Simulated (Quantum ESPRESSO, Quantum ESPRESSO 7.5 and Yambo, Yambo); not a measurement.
## GeS (puckered monolayer (GeS type)): G0W0 with Yambo, start to end

Aim: the G0W0 gap of GeS (puckered monolayer (GeS type)) on PBE, step by step.

Method: PBE and many-body steps on it, plane waves, in Quantum ESPRESSO 7.5 and Yambo 5.3.0.

## (1) Set-up

The cell holds 4 atoms: 2 Ge and 2 S. Cell: a = 4.458 Å, b = 3.664 Å, c = 14.000 Å, α = 90.0°, β = 90.0°, γ = 90.0°. Vacuum lies along c.

The structure was relaxed with PBE. The runs that relaxed it are not among those shown.

## (2) Ground state

This step: Quantum ESPRESSO 7.5; DFT, PBE, plane waves, norm-conserving pseudopotentials.

The ground-state density comes first.

File pw.in:

```
&control
  calculation = 'scf'
  prefix = 'x'
  outdir = 'o'
  pseudo_dir = 'pseudo'
/
&system
  ibrav = 0
  nat = 4
  ntyp = 2
  ecutwfc = 116.0
  nbnd = 34
  force_symmorphic = .true.
/
&electrons
  conv_thr = 1e-10
  electron_maxstep = 80
  mixing_beta = 0.5
/
ATOMIC_SPECIES
  Ge 72.63 Ge.upf
  S 32.06 S.upf
CELL_PARAMETERS angstrom
  4.4582993760 0.0000000000 0.0000000000
  0.0000000000 3.6641694970 0.0000000000
  0.0000000000 0.0000000000 14.0000000000
ATOMIC_POSITIONS crystal
  Ge 0.1156622852 0.0000000000 0.5912362646
  S 0.4843377147 0.5000000000 0.5766556336
  Ge 0.6156622852 0.5000000000 0.4087631292
  S -0.0156622852 0.0000000000 0.4233437602
K_POINTS automatic
  8 10 1 0 0 0
```

Launch:

```sh
$ OMP_NUM_THREADS=1 mpirun -n 8 pw.x -nk 8 -in pw.in > pw.out
```

The log of the run:

```text
Program PWSCF v.7.5 starts

     This program is part of the open-source Quantum ESPRESSO suite
     for quantum simulation of materials; please cite
         "P. Giannozzi et al., J. Phys.:Condens. Matter 21 395502 (2009);
         "P. Giannozzi et al., J. Phys.:Condens. Matter 29 465901 (2017);
         "P. Giannozzi et al., J. Chem. Phys. 152 154105 (2020);
     in publications or presentations arising from this work. More details at
     Message from routine setup:
     using ibrav=0 with symmetry is DISCOURAGED, use correct ibrav instead

     G-vector sticks info

     bravais-lattice index     =            0
     lattice parameter (alat)  =       8.4250  a.u.
     unit-cell volume          =    1543.3677 (a.u.)^3
     number of atoms/cell      =            4
     number of atomic types    =            2
     number of electrons       =        56.00
     number of Kohn-Sham states=           34
     kinetic-energy cutoff     =     116.0000  Ry
     charge density cutoff     =     464.0000  Ry
     scf convergence threshold =      1.0E-10
     mixing beta               =       0.5000
     number of iterations used =            8  plain     mixing
     Exchange-correlation= PBE
                           (   1   4   3   4   0   0   0)

     celldm(1)=   8.424965  celldm(2)=   0.000000  celldm(3)=   0.000000
     celldm(4)=   0.000000  celldm(5)=   0.000000  celldm(6)=   0.000000

     crystal axes: (cart. coord. in units of alat)
               a(1) = (   1.000000   0.000000   0.000000 )
               a(2) = (   0.000000   0.821876   0.000000 )
               a(3) = (   0.000000   0.000000   3.140211 )

     reciprocal axes: (cart. coord. in units 2 pi/alat)
               b(1) = (  1.000000  0.000000  0.000000 )
               b(2) = (  0.000000  1.216728  0.000000 )
               b(3) = (  0.000000  0.000000  0.318450 )
     Pseudo is Norm-conserving + core correction, Zval = 22.0
     Generated using ONCVPSP code by D. R. Hamann
     Using radial grid of 1560 points,  6 beta functions with:
     Pseudo is Norm-conserving + core correction, Zval =  6.0
     Generated using ONCVPSP code by D. R. Hamann
     Using radial grid of 1146 points,  6 beta functions with:
     Ge               22.00    72.63000     Ge( 1.00)
     S                 6.00    32.06000     S ( 1.00)

      2 Sym. Ops. (no inversion) found

   Cartesian axes

     site n.     atom                  positions (alat units)
         1        Ge     tau(   1) = (   0.1156623   0.0000000   1.8566065  )
         2        S      tau(   2) = (   0.4843377   0.4109380   1.8108203  )
         3        Ge     tau(   3) = (   0.6156623   0.4109380   1.2836024  )
         4        S      tau(   4) = (  -0.0156623   0.0000000   1.3293887  )

     number of k points=    30
                       cart. coord. in units 2pi/alat
        k(    1) = (   0.0000000   0.0000000   0.0000000), wk =   0.0250000
        k(    2) = (   0.0000000   0.1216728   0.0000000), wk =   0.0500000
        k(    3) = (   0.0000000   0.2433457   0.0000000), wk =   0.0500000
        k(    4) = (   0.0000000   0.3650185   0.0000000), wk =   0.0500000
        k(    5) = (   0.0000000   0.4866914   0.0000000), wk =   0.0500000
        k(    6) = (   0.0000000  -0.6083642   0.0000000), wk =   0.0250000
        k(    7) = (   0.1250000   0.0000000   0.0000000), wk =   0.0500000
        k(    8) = (   0.1250000   0.1216728   0.0000000), wk =   0.1000000
        k(    9) = (   0.1250000   0.2433457   0.0000000), wk =   0.1000000
        k(   10) = (   0.1250000   0.3650185   0.0000000), wk =   0.1000000
     [... 18 further rows ...]
        k(   29) = (  -0.5000000   0.4866914   0.0000000), wk =   0.0500000
        k(   30) = (  -0.5000000  -0.6083642   0.0000000), wk =   0.0250000

     Dense  grid:   260591 G-vectors     FFT dimensions: (  60,  48, 192)

     Initial potential from superposition of free atoms

     starting charge      55.9983, renormalised to      56.0000
     Starting wfcs are   34 randomized atomic wfcs

     per-process dynamical memory:   228.3 Mb

     Self-consistent Calculation

     iteration #  1     ecut=   116.00 Ry     beta= 0.50

     Threshold (ethr) on eigenvalues was too large:
     Diagonalizing with lowered threshold

     total energy              =   -1162.75932316 Ry
     estimated scf accuracy    <       0.14385087 Ry

     iteration #  2     ecut=   116.00 Ry     beta= 0.50

     total energy              =   -1162.79179827 Ry
     estimated scf accuracy    <       0.03322333 Ry

     iteration #  3     ecut=   116.00 Ry     beta= 0.50

     total energy              =   -1162.79754357 Ry
     estimated scf accuracy    <       0.00294016 Ry

     iteration #  4     ecut=   116.00 Ry     beta= 0.50

     total energy              =   -1162.79774807 Ry
     estimated scf accuracy    <       0.00030256 Ry

     iteration #  5     ecut=   116.00 Ry     beta= 0.50

     total energy              =   -1162.79778387 Ry
     estimated scf accuracy    <       0.00001305 Ry

     iteration #  6     ecut=   116.00 Ry     beta= 0.50

     total energy              =   -1162.79778604 Ry
     estimated scf accuracy    <       0.00000241 Ry

     iteration #  7     ecut=   116.00 Ry     beta= 0.50

     total energy              =   -1162.79778651 Ry
     estimated scf accuracy    <       0.00000135 Ry

     iteration #  8     ecut=   116.00 Ry     beta= 0.50

     total energy              =   -1162.79778679 Ry
     estimated scf accuracy    <       0.00000009 Ry

     iteration #  9     ecut=   116.00 Ry     beta= 0.50

     total energy              =   -1162.79778680 Ry
     estimated scf accuracy    <          5.7E-09 Ry

     iteration # 10     ecut=   116.00 Ry     beta= 0.50

     total energy              =   -1162.79778680 Ry
     estimated scf accuracy    <          3.6E-10 Ry

     iteration # 11     ecut=   116.00 Ry     beta= 0.50

     End of self-consistent calculation

          k = 0.0000 0.0000 0.0000 ( 32589 PWs)   bands (ev):

  -163.5367-163.5367-110.6881-110.6881-110.6881-110.6881-110.6322-110.6322
   -24.4276 -24.4217 -24.4207 -24.4179 -24.3812 -24.3715 -24.3671 -24.3631
   -24.3530 -24.3476 -14.2022 -12.5178  -7.7769  -5.1517  -4.4065  -3.6753
    -3.0859  -1.7602  -1.7532  -0.3306   1.5857   2.6712   3.2719   4.0813
     4.1744   5.2559

          k = 0.0000 0.1217 0.0000 ( 32531 PWs)   bands (ev):

  -163.5367-163.5367-110.6881-110.6881-110.6881-110.6881-110.6322-110.6322
   -24.4266 -24.4215 -24.4205 -24.4184 -24.3808 -24.3716 -24.3674 -24.3637
   -24.3525 -24.3474 -14.1249 -12.4775  -7.8450  -5.3349  -4.3420  -3.6467
    -3.2297  -2.0284  -1.5454  -0.3759   1.6677   3.1000   3.1613   3.8885
     4.2470   5.5540

          k = 0.0000 0.2433 0.0000 ( 32570 PWs)   bands (ev):

  -163.5367-163.5367-110.6881-110.6881-110.6881-110.6881-110.6322-110.6322
   -24.4249 -24.4231 -24.4188 -24.4179 -24.3799 -24.3721 -24.3683 -24.3653
   -24.3512 -24.3469 -13.8995 -12.3811  -8.0428  -5.8806  -4.1439  -3.7380
    -3.2237  -2.2338  -1.3542  -0.5345   1.9144   2.3858   3.6123   3.6488
     4.5037   4.9938

          k = 0.0000 0.3650 0.0000 ( 32620 PWs)   bands (ev):

     [... further k-points ...]

     highest occupied, lowest unoccupied level (ev):    -0.2886    1.4569

!    total energy              =   -1162.79778680 Ry
     estimated scf accuracy    <          2.9E-11 Ry

     The total energy is the sum of the following terms:
     one-electron contribution =   -2430.80492687 Ry
     hartree contribution      =    1188.53343348 Ry
     xc contribution           =    -122.63908732 Ry
     ewald contribution        =     202.11279390 Ry

     convergence has been achieved in  11 iterations

     XML data file, charge density, pseudopotentials, collected wavefunctions

=------------------------------------------------------------------------------=
   JOB DONE.
=------------------------------------------------------------------------------=
```

The job ended after 67 s (8 MPI ranks of Intel Xeon 6975P-C (Granite Rapids), shared host; peak memory 2.8 GiB; 8.9 min of CPU time).

Numbers from this step:

* total energy: -15820.6699 eV
* gap: 1.746 eV
* k of the valence top: 0.375, 0, 0
* k of the conduction bottom: 0, 0.4, 0
* least direct gap: 1.916 eV

The gap is indirect, with the least direct gap 0.17 eV higher.

## (3) Bands along the symmetry lines

Levels along a band path, at the cheap level, show where the edges lie and whether the meshes to come will hold them.

File pw.in:

```
&control
  calculation = 'bands'
  prefix = 'x'
  outdir = 'o'
  pseudo_dir = 'pseudo'
/
&system
  ibrav = 0
  nat = 4
  ntyp = 2
  ecutwfc = 116.0
  nbnd = 34
  force_symmorphic = .true.
/
&electrons
  conv_thr = 1e-9
  electron_maxstep = 80
  diago_full_acc = .true.
  diago_thr_init = 5e-6
/
ATOMIC_SPECIES
  Ge 72.63 Ge.upf
  S 32.06 S.upf
CELL_PARAMETERS angstrom
  4.4582993760 0.0000000000 0.0000000000
  0.0000000000 3.6641694970 0.0000000000
  0.0000000000 0.0000000000 14.0000000000
ATOMIC_POSITIONS crystal
  Ge 0.1156622852 0.0000000000 0.5912362646
  S 0.4843377147 0.5000000000 0.5766556336
  Ge 0.6156622852 0.5000000000 0.4087631292
  S -0.0156622852 0.0000000000 0.4233437602
K_POINTS crystal
  33
  0.00000000 0.00000000 0.00000000 1
  0.06250000 0.00000000 0.00000000 1
  0.12500000 0.00000000 0.00000000 1
  0.18750000 0.00000000 0.00000000 1
  0.25000000 0.00000000 0.00000000 1
  0.31250000 0.00000000 0.00000000 1
  0.37500000 0.00000000 0.00000000 1
  0.43750000 0.00000000 0.00000000 1
  0.50000000 0.00000000 0.00000000 1
  0.50000000 0.06250000 0.00000000 1
  0.50000000 0.12500000 0.00000000 1
  0.50000000 0.18750000 0.00000000 1
  0.50000000 0.25000000 0.00000000 1
  0.50000000 0.31250000 0.00000000 1
  0.50000000 0.37500000 0.00000000 1
  0.50000000 0.43750000 0.00000000 1
  0.50000000 0.50000000 0.00000000 1
  0.43750000 0.50000000 0.00000000 1
  0.37500000 0.50000000 0.00000000 1
  0.31250000 0.50000000 0.00000000 1
  0.25000000 0.50000000 0.00000000 1
  0.18750000 0.50000000 0.00000000 1
  0.12500000 0.50000000 0.00000000 1
  0.06250000 0.50000000 0.00000000 1
  0.00000000 0.50000000 0.00000000 1
  0.00000000 0.43750000 0.00000000 1
  0.00000000 0.37500000 0.00000000 1
  0.00000000 0.31250000 0.00000000 1
  0.00000000 0.25000000 0.00000000 1
  0.00000000 0.18750000 0.00000000 1
  0.00000000 0.12500000 0.00000000 1
  0.00000000 0.06250000 0.00000000 1
  0.00000000 0.00000000 0.00000000 1
```

The log of the run:

```text
[banner, memory and clock lines left out]
Program PWSCF v.7.5 starts

     Atomic positions and unit cell read from directory:
     o/x.save/

     Message from routine setup:
     using ibrav=0 with symmetry is DISCOURAGED, use correct ibrav instead

     G-vector sticks info

     bravais-lattice index     =            0
     lattice parameter (alat)  =       8.4250  a.u.
     unit-cell volume          =    1543.3677 (a.u.)^3
     number of atoms/cell      =            4
     number of atomic types    =            2
     number of electrons       =        56.00
     number of Kohn-Sham states=           34
     kinetic-energy cutoff     =     116.0000  Ry
     charge density cutoff     =     464.0000  Ry
     Exchange-correlation= PBE
                           (   1   4   3   4   0   0   0)

     celldm(1)=   8.424965  celldm(2)=   0.000000  celldm(3)=   0.000000
     celldm(4)=   0.000000  celldm(5)=   0.000000  celldm(6)=   0.000000

     crystal axes: (cart. coord. in units of alat)
               a(1) = (   1.000000   0.000000   0.000000 )
               a(2) = (   0.000000   0.821876   0.000000 )
               a(3) = (   0.000000   0.000000   3.140211 )

     reciprocal axes: (cart. coord. in units 2 pi/alat)
               b(1) = (  1.000000  0.000000  0.000000 )
               b(2) = (  0.000000  1.216728  0.000000 )
               b(3) = (  0.000000  0.000000  0.318450 )
     Pseudo is Norm-conserving + core correction, Zval = 22.0
     Generated using ONCVPSP code by D. R. Hamann
     Using radial grid of 1560 points,  6 beta functions with:
     Pseudo is Norm-conserving + core correction, Zval =  6.0
     Generated using ONCVPSP code by D. R. Hamann
     Using radial grid of 1146 points,  6 beta functions with:
     Ge               22.00    72.63000     Ge( 1.00)
     S                 6.00    32.06000     S ( 1.00)

      2 Sym. Ops. (no inversion) found

   Cartesian axes

     site n.     atom                  positions (alat units)
         1        Ge     tau(   1) = (   0.1156623   0.0000000   1.8566065  )
         2        S      tau(   2) = (   0.4843377   0.4109380   1.8108203  )
         3        Ge     tau(   3) = (   0.6156623   0.4109380   1.2836024  )
         4        S      tau(   4) = (  -0.0156623   0.0000000   1.3293887  )

     number of k points=    33
                       cart. coord. in units 2pi/alat
        k(    1) = (   0.0000000   0.0000000   0.0000000), wk =   0.0606061
        k(    2) = (   0.0625000   0.0000000   0.0000000), wk =   0.0606061
        k(    3) = (   0.1250000   0.0000000   0.0000000), wk =   0.0606061
[...]
[... 21 further rows ...]
        k(   32) = (   0.0000000   0.0760455   0.0000000), wk =   0.0606061
        k(   33) = (   0.0000000   0.0000000   0.0000000), wk =   0.0606061

     Dense  grid:   260591 G-vectors     FFT dimensions: (  60,  48, 192)

     The potential is recalculated from file :
     o/x.save/charge-density

     Starting wfcs are   34 randomized atomic wfcs

     Band Structure Calculation

     End of band structure calculation

          k = 0.0000 0.0000 0.0000 ( 32589 PWs)   bands (ev):

  -163.5367-163.5366-110.6881-110.6881-110.6881-110.6880-110.6322-110.6321
   -24.4276 -24.4217 -24.4207 -24.4179 -24.3812 -24.3715 -24.3671 -24.3630
   -24.3529 -24.3476 -14.2022 -12.5178  -7.7769  -5.1517  -4.4065  -3.6753
    -3.0859  -1.7602  -1.7532  -0.3306   1.5857   2.6713   3.2719   4.0813
     4.1745   5.2560

          k = 0.0625 0.0000 0.0000 ( 32573 PWs)   bands (ev):

  -163.5367-163.5366-110.6881-110.6881-110.6881-110.6880-110.6322-110.6321
[...]
4.1178   5.2858

          k = 0.1250 0.0000 0.0000 ( 32567 PWs)   bands (ev):

  -163.5367-163.5366-110.6881-110.6881-110.6881-110.6880-110.6322-110.6321
[...]
4.1846   5.3734

[...]
k = 0.0000 0.0760 0.0000 ( 32561 PWs)   bands (ev):

  -163.5367-163.5366-110.6881-110.6881-110.6881-110.6880-110.6322-110.6321
[...]
4.1862   5.2947

          k = 0.0000 0.0000 0.0000 ( 32589 PWs)   bands (ev):

  -163.5367-163.5366-110.6881-110.6881-110.6881-110.6880-110.6322-110.6321
[...]
-24.3529 -24.3476 -14.2022 -12.5178  -7.7769  -5.1517  -4.4065  -3.6753
    -3.0859  -1.7602  -1.7532  -0.3306   1.5857   2.6713   3.2719   4.0813
     4.1745   5.5254

     XML data file, pseudopotentials, collected wavefunctions
```

It took 21 s on 8 MPI ranks; peak memory 2 GiB.

Numbers from this step:

* gap: 1.752 eV
* k of the valence top: 0.375, 0, 0
* k of the conduction bottom: 0, 0.375, 0
* least direct gap: 1.916 eV

The gap is 1.752 eV, +0.006 eV from the run before at this level.

Electronic bands along the path, in eV, zero at the top of the highest filled band:

```tsv
point	band 25	band 26	band 27	band 28	band 29	band 30	band 31	band 32
Γ	-2.80	-1.47	-1.46	-0.04	1.87	2.96	3.56	4.37
halfway	-2.51	-1.53	-0.70	-0.45	2.45	2.54	3.15	3.89
X	-1.94	-1.94	-0.36	-0.36	2.36	2.36	3.79	3.79
halfway	-2.40	-2.40	-0.85	-0.85	3.34	3.34	4.20	4.20
S	-3.54	-3.54	-1.13	-1.13	3.59	3.59	4.69	4.69
halfway	-2.80	-2.80	-1.05	-1.05	2.72	2.72	4.04	4.04
Y	-2.14	-2.14	-0.98	-0.98	1.96	1.96	2.90	2.90
halfway	-2.81	-1.99	-0.98	-0.37	2.27	2.38	3.63	3.70
Γ	-2.80	-1.47	-1.46	-0.04	1.87	2.96	3.56	4.37
```

(Continued in part 2 of 3.)

[Paths, hosts, dates, memory and timing lines, banners, echoed tables and standing remarks are left out of the program output.]

[Logs are printed without paths, hosts, clocks, repeated set-up lines and the standing remarks that a program may print on its own settings, such as how far it seeks lower states.]

[Runs of the session that timed out or met a known fault of the program may be left out.]

[Hosts, paths, dates, database ids (printed as entryN), source tags and the programs' standing remarks are cut or masked in the printed files.]
